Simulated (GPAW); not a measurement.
# 1T-PtTe2 monolayer in an electric field, part 2 of 3

How does 1T-PtTe2 monolayer screen a perpendicular field?

GPAW 26.7.0; GPAW, PAW setups; layer in a repeated cell with vacuum, relaxation of atoms and in-plane cell (the session's first sound run).

So far, dipole along the normal (e·Å): step 2 (relaxing the atoms) -1.8e-4; step 3 (the slab's potential) -9.5e-4; step 4 (field on) -0.0852.

## (5) In a field

Level of this step: GPAW, PAW setups; slab in vacuum (GPAW).

The input, run.py:

```python
import json
import numpy as np
from ase import Atoms
from gpaw import GPAW, PW
from gpaw.external import ConstantElectricField

slab = Atoms(
    ['Te', 'Pt', 'Te'],
    positions=[
        [2.00688, 1.15867, 8.00000],
        [-0.00000, 0.00000, 9.38908],
        [-0.00000, 2.31734, 10.77817]],
    cell=[[4.01375, 0.0, 0.0], [-2.00688, 3.47601, 0.0], [0.0, 0.0, 18.7782]],
    pbc=[True, True, False])

slab.calc = GPAW(mode=PW(400), xc='PBE', kpts={'size': (9, 9, 1), 'gamma': True},
                 occupations={'name': 'fermi-dirac', 'width': 0.05}, nbands='160%',
                 convergence={'density': 1e-05}, maxiter=200,
                 poissonsolver={'dipolelayer': 'xy'},
                 external=ConstantElectricField(-0.1, [0, 0, 1]),
                 symmetry={'tolerance': 1e-3}, txt='slab.txt')
result = {}
energy = slab.get_potential_energy()
fermi = slab.calc.get_fermi_level()
v = slab.calc.get_electrostatic_potential().mean((0, 1)) - fermi
n = slab.calc.get_pseudo_density().mean((0, 1))
L = slab.cell[2, 2]
z = np.arange(len(v)) * L / len(v)
low, high = slab.positions[:, 2].min(), slab.positions[:, 2].max()
below, above = np.interp([low - 5.8, high + 5.8], z, v)
slopes = [np.interp(x, z, np.gradient(v, z)) for x in (low - 5.8, high + 5.8)]
eps = np.array([[slab.calc.get_eigenvalues(k, s) for k in range(len(slab.calc.get_ibz_k_points()))]
                for s in range(slab.calc.get_number_of_spins())]) - fermi
top, bottom = eps[eps < 0].max(), eps[eps > 0].min()
dipole = slab.get_dipole_moment()[2]
print(f'energy {energy:.4f} eV, Fermi level {fermi:.4f} eV, dipole {dipole:.5f} e A')
print(f'potential 5.8 A off the faces, from the Fermi level: lower {below:.4f} eV, upper {above:.4f} eV')
print(f'slope of the potential there: lower {slopes[0]:.5f}, upper {slopes[1]:.5f} eV/A')
print(f'nearest levels on the mesh: {top:.4f} and {bottom:.4f} eV')
print('magnetic moment', round(slab.get_magnetic_moment(), 3))
result.update(energy=energy, fermi=fermi, dipole=dipole, below=below, above=above, slopes=slopes, edges=[top, bottom],
              z=z.tolist(), v=v.tolist(), n=n.tolist(), positions=slab.positions.tolist(),
              forces=slab.get_forces(apply_constraint=False).tolist(), moments=slab.get_magnetic_moments().tolist())
json.dump(result, open('result.json', 'w'))
```

Started as:

```
> OMP_NUM_THREADS=1 OPENBLAS_NUM_THREADS=1 python run.py
```

The log of the run:

```text
energy -13.8999 eV, Fermi level -0.8101 eV, dipole -0.04257 e A
potential 5.8 A off the faces, from the Fermi level: lower 4.1613 eV, upper 4.7136 eV
slope of the potential there: lower -0.00000, upper -0.00005 eV/A
nearest levels on the mesh: -0.3347 and 0.3947 eV
magnetic moment 0.0
```

Run time: 58 s. Hardware: 1 thread of Intel Xeon Platinum 8375C at 2.90GHz (Ice Lake), shared host; peak memory 0.3 GiB.

Numbers from this step:

```yaml
dipole_along_the_normal: -0.04257 e·Å
levels_nearest_the_fermi_level_on_the_mesh: -0.3347, 0.3947 eV from the Fermi level
potential_below_the_slab_the_applied_field_s_own_ramp_left_out: 4.161 eV from the Fermi level
potential_above_the_slab_the_applied_field_s_own_ramp_left_out: 4.714 eV from the Fermi level
```

Electrostatic potential energy of an electron (without an applied field's), less the Fermi level, planar mean against z:

```
z (Å)  electrostatic potential energy of an electron (without an applied field's), less the Fermi level, planar mean (eV)
  0.0                                                                                                                4.44
  0.5                                                                                                                4.16
  1.0                                                                                                                4.16
  1.5                                                                                                                4.16
  2.0                                                                                                                4.16
  2.5                                                                                                                4.16
  3.0                                                                                                                4.16
  3.5                                                                                                                4.16
  4.0                                                                                                                4.16
  4.5                                                                                                                4.16
  5.0                                                                                                                4.15
  5.5                                                                                                                4.10
  6.0                                                                                                                3.94
  6.5                                                                                                                3.32
  7.0                                                                                                               0.963
  7.5                                                                                                               -6.77
  8.0                                                                                                               -15.9
  8.5                                                                                                               -9.33
  9.0                                                                                                               -9.43
  9.5                                                                                                               -12.4
 10.0                                                                                                               -7.53
 10.5                                                                                                               -12.9
 11.0                                                                                                               -13.0
 11.5                                                                                                               -1.98
 12.0                                                                                                                2.87
 12.5                                                                                                                4.22
 13.0                                                                                                                4.58
 13.5                                                                                                                4.68
 14.0                                                                                                                4.70
 14.5                                                                                                                4.71
 15.0                                                                                                                4.71
 15.5                                                                                                                4.71
 16.0                                                                                                                4.71
 16.5                                                                                                                4.71
 17.0                                                                                                                4.71
 17.5                                                                                                                4.71
 18.0                                                                                                                4.71
 18.5                                                                                                                4.64
```

The dipole is now -0.0426 e Å, against -9.5e-4 in the run without a field.

## (6) Field on

run.py: that of step 5 with these lines changed.

```diff
@@ -19,3 +19,3 @@
                  poissonsolver={'dipolelayer': 'xy'},
-                 external=ConstantElectricField(-0.1, [0, 0, 1]),
+                 external=ConstantElectricField(-0.05, [0, 0, 1]),
                  symmetry={'tolerance': 1e-3}, txt='slab.txt')
```

The log of the run:

```text
energy -13.8983 eV, Fermi level -0.8095 eV, dipole -0.02128 e A
potential 5.8 A off the faces, from the Fermi level: lower 4.2984 eV, upper 4.5746 eV
slope of the potential there: lower 0.00001, upper -0.00004 eV/A
nearest levels on the mesh: -0.3347 and 0.3947 eV
magnetic moment 0.0
```

Elapsed: 59 s, on 1 thread; peak memory 0.3 GiB.

## (7) In a field

run.py: that of step 6 with these lines changed.

```diff
@@ -19,3 +19,3 @@
                  poissonsolver={'dipolelayer': 'xy'},
-                 external=ConstantElectricField(-0.05, [0, 0, 1]),
+                 external=ConstantElectricField(0.05, [0, 0, 1]),
                  symmetry={'tolerance': 1e-3}, txt='slab.txt')
```

The log of the run:

```text
energy -13.8983 eV, Fermi level -0.8095 eV, dipole 0.02128 e A
potential 5.8 A off the faces, from the Fermi level: lower 4.5746 eV, upper 4.2984 eV
slope of the potential there: lower 0.00004, upper -0.00001 eV/A
nearest levels on the mesh: -0.3347 and 0.3947 eV
magnetic moment 0.0
```

It took 60 s on 1 thread; peak memory 0.3 GiB.

Table of electrostatic potential energy of an electron (without an applied field's), less the Fermi level, planar mean by z:

```
z (Å)  electrostatic potential energy of an electron (without an applied field's), less the Fermi level, planar mean (eV)
  0.0                                                                                                                4.44
  0.5                                                                                                                4.57
  1.0                                                                                                                4.57
  1.5                                                                                                                4.57
  2.0                                                                                                                4.57
  2.5                                                                                                                4.57
  3.0                                                                                                                4.57
  3.5                                                                                                                4.57
  4.0                                                                                                                4.57
  4.5                                                                                                                4.57
  5.0                                                                                                                4.56
  5.5                                                                                                                4.51
  6.0                                                                                                                4.34
  6.5                                                                                                                3.70
  7.0                                                                                                                1.30
  7.5                                                                                                               -6.49
  8.0                                                                                                               -15.7
  8.5                                                                                                               -9.20
  9.0                                                                                                               -9.37
  9.5                                                                                                               -12.4
 10.0                                                                                                               -7.63
 10.5                                                                                                               -13.1
 11.0                                                                                                               -13.2
 11.5                                                                                                               -2.28
 12.0                                                                                                                2.51
 12.5                                                                                                                3.83
 13.0                                                                                                                4.17
 13.5                                                                                                                4.27
 14.0                                                                                                                4.29
 14.5                                                                                                                4.30
 15.0                                                                                                                4.30
 15.5                                                                                                                4.30
 16.0                                                                                                                4.30
 16.5                                                                                                                4.30
 17.0                                                                                                                4.30
 17.5                                                                                                                4.30
 18.0                                                                                                                4.30
 18.5                                                                                                                4.33
```

## (8) In a field

run.py: that of step 7 with these lines changed.

```diff
@@ -19,3 +19,3 @@
                  poissonsolver={'dipolelayer': 'xy'},
-                 external=ConstantElectricField(0.05, [0, 0, 1]),
+                 external=ConstantElectricField(0.1, [0, 0, 1]),
                  symmetry={'tolerance': 1e-3}, txt='slab.txt')
```

The log of the run:

```text
energy -13.8999 eV, Fermi level -0.8101 eV, dipole 0.04257 e A
potential 5.8 A off the faces, from the Fermi level: lower 4.7136 eV, upper 4.1613 eV
slope of the potential there: lower 0.00005, upper 0.00000 eV/A
nearest levels on the mesh: -0.3347 and 0.3947 eV
magnetic moment 0.0
```

Elapsed: 65 s, on 1 thread; peak memory 0.3 GiB.

(Continued in part 3 of 3.)

[Logs are printed without paths, hosts, clocks, repeated set-up lines and the standing remarks that a program may print on its own settings, such as how far it seeks lower states.]

[Hosts, paths, dates, database ids (printed as entryN), source tags and the programs' standing remarks are cut or masked in the printed files.]
